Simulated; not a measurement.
# WS2/WSe2 (heterobilayer): the gap up the ladder of methods

Wanted: a ladder of band gaps for WS2/WSe2 (heterobilayer), from density functionals to G0W0.

Program: an electronic-structure code. Level of theory: density functionals, hybrids and G0W0, plane waves, PAW. Results are calculated unless marked as measured.

Most raw output is cut from this account.

In doubt: masses and optical values from hybrid runs of this build are listed as unsure (step 6), which bears on the screening that GW takes from such a start.

## (1) Starting point

The cell holds 6 atoms: 2 W, 2 S and 2 Se. Its edges and angles: a = 3.217 Å, b = 3.217 Å, c = 42.200 Å, α = 90.0°, β = 90.0°, γ = 120.0°. Regions: layer 1 (WS2), 3 atoms (1 W and 2 S); layer 2 (WSe2), 3 atoms (1 W and 2 Se). Vacuum lies along c.

The structure was relaxed with PBE-D3(BJ). At the settings of the band run the largest force is still 0.13 eV/Å. The runs that relaxed it are not among those shown. Spin-orbit coupling is left out unless a step names it. The default PAW set here is soft_2. Its files were made with PBE. The Coulomb interaction is cut off across the vacuum.

## (2) PBE on the 9×9×1 mesh

Levels along a band path and on the mesh show where this functional puts the band edges.

This step: DFT, PBE, plane waves, PAW.

Input file input.yaml:

```yaml
crystal:
  lattice:
    - [3.2169147064, 0.0, 0.0]
    - [-1.6084573532, 2.7859298575, 0.0]
    - [0.0, 0.0, 42.2]
  atoms:
    - { symbol: W, position: [0.3333333333, 0.6666666667, 0.4241976863] }
    - { symbol: S, position: [0.6666666667, 0.3333333333, 0.4610237451] }
    - { symbol: S, position: [0.6666666667, 0.3333333333, 0.3873417235] }
    - { symbol: W, position: [0.6666666667, 0.3333333333, 0.5721340865] }
    - { symbol: Se, position: [0.3333333333, 0.6666666667, 0.6126582765] }
    - { symbol: Se, position: [0.3333333333, 0.6666666667, 0.5316312001] }
  periodic: [true, true, false]
kpoints:
  mp_grid: { grid: [9, 9, 1] }
  band_path:
    path:
      - [0, 0, 0]
      - [0.5, 0, 0]
      - [0.3333333333333, 0.3333333333333, 0]
      - [0, 0, 0]
    npoints: 10
hamiltonian:
  xc: pbe
scf:
  occupations: { method: fermi_dirac, width: 0.02 }
  n_extra_bands: 6
output:
  eigenvalues: true
  forces: true
  stress: true
  write_density: true
  write_potential: true
  elf: true
  volumetric_format: npy
```

On the command line:

```bash
> dft run input.yaml --threads 3 --pin off --max-ram 92160MiB --backend cuda --events-out ev --progress --plain --runs-dir out --devices 1 --max-vram 13GiB  # rebuilt from the run's record
```

It took 9.9 s on 1 × NVIDIA H100 80GB HBM3 (shared by 6 runs) with 3 threads of AMD EPYC 7R13 (Zen 3), shared host; peak memory 1.1 GiB.

This step gave:

| Item | Value |
| --- | --- |
| filled bands | 36 |
| gap | 0.9785 eV |
| valence top at | K |
| conduction bottom at | K |
| least direct gap | 0.9785 eV |
| cell height | 42.2 Å |
| thickness between outer atoms | 9.508 Å |
| ionisation potential (top face) | 4.992 eV |
| electron affinity (top face) | 4.014 eV |

Over mesh and path the gap is 0.978 eV, direct, at k = (0.333, 0.333, 0.000). The program's warnings for this run: xc potential rough in thin density.

## (3) PBE+SOC on the 9×9×1 mesh

This run has two-component orbitals with spin-orbit coupling.

This step: DFT, PBE with spin-orbit coupling, plane waves, PAW.

Changes to input.yaml since step 2:

```diff
@@ -16,8 +16,4 @@
   band_path:
-    path:
-      - [0, 0, 0]
-      - [0.5, 0, 0]
-      - [0.3333333333333, 0.3333333333333, 0]
-      - [0, 0, 0]
-    npoints: 10
+    path: [[0.0, 0.0, 0.0], [0.5, 0.0, 0.0], [0.3333333333, 0.3333333333, 0.0]]
+    npoints: 1
 hamiltonian:
@@ -26,3 +22,6 @@
   occupations: { method: fermi_dirac, width: 0.02 }
-  n_extra_bands: 6
+  n_extra_bands: 12
+magnetization:
+  noncollinear: true
+  spin_orbit: true
 output:
```

Run time: 13 s. Hardware: 1 × NVIDIA H100 80GB HBM3 (shared by 6 runs) with 3 threads; peak memory 1.4 GiB.

This step gave:

```
gap                             : 0.7348 eV
valence top at                  : K
conduction bottom at            : K
least direct gap                : 0.7348 eV
cell height                     : 42.2 Å
thickness between outer atoms   : 9.508 Å
ionisation potential (top face) : 4.770 eV
electron affinity (top face)    : 4.035 eV
```

Over mesh and listed points the gap is 0.735 eV, direct, at k = (0.333, 0.333, 0.000). PBE+SOC against PBE: 0.735 − 0.978 = −0.243 eV, with the same mesh, set of files (read in its fully relativistic form for the spin-orbit run) and cutoff, and both edges at the same k points. The spin-orbit run sees mesh and listed points alone, so its gap is an upper bound: the coupling can move an edge off these points, the more so as this crystal has no centre of inversion, and the change over the zone, its sign included where it is small, is not known. The program's warnings for this run: xc potential rough in thin density.

## (4) HSE06 on the 9×9×1 mesh

HSE06 mixes in a quarter of exact exchange at short range.

This step: DFT, HSE06, plane waves, PAW.

Changes to input.yaml since step 3:

```diff
@@ -19,16 +19,7 @@
 hamiltonian:
-  xc: pbe
+  xc: hse06
 scf:
-  occupations: { method: fermi_dirac, width: 0.02 }
-  n_extra_bands: 12
-magnetization:
-  noncollinear: true
-  spin_orbit: true
+  occupations: { method: fixed }
+  n_extra_bands: 6
 output:
   eigenvalues: true
-  forces: true
-  stress: true
-  write_density: true
-  write_potential: true
-  elf: true
-  volumetric_format: npy
```

Wall time 51 s (1 × NVIDIA H100 80GB HBM3 (shared by 6 runs) with 3 threads); peak memory 2.1 GiB.

Numbers from this step:

- gap: 1.385 eV
- valence top at: K
- conduction bottom at: K
- least direct gap: 1.385 eV
- ionisation potential (top face): 5.382 eV
- electron affinity (top face): 3.997 eV
- exact-exchange fraction: 0.25

Over mesh and listed points the gap is 1.385 eV, direct, at k = (0.333, 0.333, 0.000). HSE06 against PBE: 1.385 − 0.978 = +0.407 eV, with the same mesh, files and cutoff, and both edges at the same k points.

## (5) G0W0@PBE, 9×9×1 mesh, 733 empty bands, screening to 90 eV

G0W0 replaces the xc potential by a self-energy built once from the orbitals of the start. Levels are corrected in the window of bands that the input names, at points of the mesh.

This step: G0W0 on PBE, plane waves, PAW.

Changes to input.yaml since step 4:

```diff
@@ -15,11 +15,12 @@
   mp_grid: { grid: [9, 9, 1] }
-  band_path:
-    path: [[0.0, 0.0, 0.0], [0.5, 0.0, 0.0], [0.3333333333, 0.3333333333, 0.0]]
-    npoints: 1
 hamiltonian:
-  xc: hse06
+  xc: pbe
 scf:
   occupations: { method: fixed }
-  n_extra_bands: 6
-output:
-  eigenvalues: true
+  convergence: { dr2_threshold: 1.0e-10 }
+gw:
+  n_empty_bands: 733
+  ecut_chi: 90.0
+  qp_bands: [v2, c2]
+  qp_kpoints: band_edges
+  screening: { model: contour_deformation }
```

It took 1.8 min on 1 × NVIDIA H100 80GB HBM3 (shared by 6 runs) with 3 threads; peak memory 3.7 GiB.

Numbers from this step:

| Quantity | Value |
| --- | --- |
| bands summed | 769 |
| plane waves in the screening matrix | 791 |
| G0W0 gap over the corrected points | 1.646 eV |
| k of the valence top | 0.3333, 0.3333, 0 |
| k of the conduction bottom | 0.3333, 0.3333, 0 |
| starting gap on the mesh | 0.9784 eV |
| Z at the valence top | 0.7454 |
| Z at the conduction bottom | 0.7422 |
| least direct G0W0 gap over the corrected points | 1.646 eV |

Over 9 of 12 irreducible mesh points the G0W0 gap is 1.646 eV, direct, at k = (0.333, 0.333, 0.000). The PBE gap of this run on the mesh is 0.978 eV. The two states that bound the G0W0 gap lie that far apart at the start, so the correction of the gap is 1.646 − 0.978 = +0.668 eV. The program's warnings for this run: eigensolver not converged.

## (6) G0W0@HSE06, 9×9×1 mesh, 340 empty bands, screening to 54 eV

This step: G0W0 on HSE06, plane waves, PAW.

Changes to input.yaml since step 5:

```diff
@@ -16,9 +16,8 @@
 hamiltonian:
-  xc: pbe
+  xc: hse06
 scf:
   occupations: { method: fixed }
-  convergence: { dr2_threshold: 1.0e-10 }
 gw:
-  n_empty_bands: 733
-  ecut_chi: 90.0
+  n_empty_bands: 340
+  ecut_chi: 54
   qp_bands: [v2, c2]
```

Elapsed: 2.4 min, on 1 × NVIDIA H100 80GB HBM3 (shared by 6 runs) with 3 threads; peak memory 3.2 GiB.

This step gave:

```yaml
bands_summed: 376
plane_waves_in_the_screening_matrix: 297
g0w0_gap_over_the_corrected_points: 1.790 eV
k_of_the_valence_top: 0.3333, 0.3333, 0
k_of_the_conduction_bottom: 0.3333, 0.3333, 0
starting_gap_on_the_mesh: 1.385 eV
z_at_the_valence_top: 0.7761
z_at_the_conduction_bottom: 0.7747
least_direct_g0w0_gap_over_the_corrected_points: 1.790 eV
```

Over 7 of 12 irreducible mesh points the G0W0 gap is 1.790 eV, direct, at k = (0.333, 0.333, 0.000). The HSE06 gap of this run on the mesh is 1.385 eV. The two states that bound the G0W0 gap lie that far apart at the start, so the correction of the gap is 1.790 − 1.385 = +0.405 eV. G0W0@HSE06 against G0W0@PBE with 769 bands: 1.790 − 1.646 = +0.144 eV. The runs also differ in empty bands (733 and 340) and screening cutoff (eV) (90.0 and 54), so how much of this comes from the start alone is not known.

## (7) The ladder

Each gap is the least one over the points named; times are wall times on shared hosts, not benchmarks. A G0W0 time includes the run's own self-consistent start. Runs with listed points see these and the mesh alone, so an edge that moves elsewhere is missed. Rows marked * are further runs, not shown as steps, whose inputs differ from the G0W0 step on the same start in the columns given; solver thresholds can differ too.

```
     level   mesh       files, cutoff  bands summed, screening                           points  gap (eV)            valence top      conduction bottom  least direct gap (eV)     time
       PBE  9×9×1  soft_2 PAW, 420 eV                        -                    mesh and path     0.978  (0.333, 0.333, 0.000)  (0.333, 0.333, 0.000)                  0.978    9.9 s
   PBE+SOC  9×9×1  soft_2 PAW, 420 eV                        -           mesh and listed points     0.735  (0.333, 0.333, 0.000)  (0.333, 0.333, 0.000)                  0.735     13 s
     HSE06  9×9×1  soft_2 PAW, 420 eV                        -           mesh and listed points     1.385  (0.333, 0.333, 0.000)  (0.333, 0.333, 0.000)                  1.385     51 s
 G0W0@PBE*  9×9×1  soft_2 PAW, 420 eV               339, 50 eV  9 of 12 irreducible mesh points     1.662  (0.333, 0.333, 0.000)  (0.333, 0.333, 0.000)                  1.662     38 s
  G0W0@PBE  9×9×1  soft_2 PAW, 420 eV               769, 90 eV  9 of 12 irreducible mesh points     1.646  (0.333, 0.333, 0.000)  (0.333, 0.333, 0.000)                  1.646  1.8 min
G0W0@HSE06  9×9×1  soft_2 PAW, 420 eV               376, 54 eV  7 of 12 irreducible mesh points     1.790  (0.333, 0.333, 0.000)  (0.333, 0.333, 0.000)                  1.790  2.4 min
```

## (8) Outcome

```
PBE, over mesh and path                                           : 0.978 eV
PBE+SOC, over mesh and listed points                              : 0.735 eV
HSE06, over mesh and listed points                                : 1.385 eV
G0W0@PBE (769 bands, 9×9×1), over 9 of 12 irreducible mesh points : 1.646 eV
G0W0@HSE06, over 7 of 12 irreducible mesh points                  : 1.790 eV
known limits                                                      : finite bands, screening cutoff and k mesh; no spin-orbit coupling in G0W0
```

The rows run from 0.735 eV (PBE+SOC) to 1.790 eV (G0W0@HSE06). They differ in bands and screening cutoff of G0W0 and the points over which the gap was sought as well as in level, so only pairs that share these are like for like. PBE+SOC against PBE: 0.735 − 0.978 = −0.243 eV, with the same mesh, set of files (read in its fully relativistic form for the spin-orbit run) and cutoff, and both edges at the same k points. The spin-orbit run sees mesh and listed points alone, so its gap is an upper bound: the coupling can move an edge off these points, the more so as this crystal has no centre of inversion, and the change over the zone, its sign included where it is small, is not known. HSE06 against PBE: 1.385 − 0.978 = +0.407 eV, with the same mesh, files and cutoff, and both edges at the same k points. G0W0@PBE (769 bands, 9×9×1) moves the gap of its own start on the mesh by 1.646 − 0.978 = +0.668 eV, between the same two levels. Both edges that PBE shows over mesh and path lie at k points where levels were corrected. Levels at other points were not corrected, so a lower G0W0 gap elsewhere in the zone is not ruled out. G0W0@HSE06 moves the gap of its own start on the mesh by 1.790 − 1.385 = +0.405 eV, between the same two levels. Both edges that HSE06 shows over mesh and listed points lie at k points where levels were corrected. Levels at other points were not corrected, so a lower G0W0 gap elsewhere in the zone is not ruled out. What spin-orbit coupling does to the G0W0 levels was not computed, so no sum with the G0W0 gap is formed. For G0W0@PBE: from 339 bands and 50 eV to 769 bands and 90 eV the gap moves by 1.646 − 1.662 = −0.016 eV; bands and screening cutoff rise together, so their parts are not told apart. Two runs can't test a law of convergence, so the limit is not known. The other G0W0 rows are shown at one basis each (376 bands), so their distance from the limit is not known here. For G0W0@PBE (769 bands, 9×9×1): the program's warnings for this run: eigensolver not converged. For the further run with 339 bands on the 9×9×1 mesh, the program warns: eigensolver not converged. The G0W0 runs are scalar-relativistic. No pair of G0W0 runs that differ in the mesh alone is shown (9×9×1 is a supercell whose nearest images lie 29 Å apart), so the error from the mesh is not known here. G0W0 is shown with one set of atomic data (soft_2 PAW), so the error from the files is not known here.

[Paths, hosts, dates, memory and timing lines, banners, echoed tables and standing remarks are left out of the program output.]

[Logs are printed without paths, hosts, clocks, repeated set-up lines and the standing remarks that a program may print on its own settings, such as how far it seeks lower states.]

[Runs of the session that timed out or met a known fault of the program may be left out.]

[Cells called generated may have been cut or substituted from an entry of the Crystallography Open Database or the Materials Project.]

[Hosts, paths, dates, database ids (printed as entryN), source tags and the programs' standing remarks are cut or masked in the printed files.]
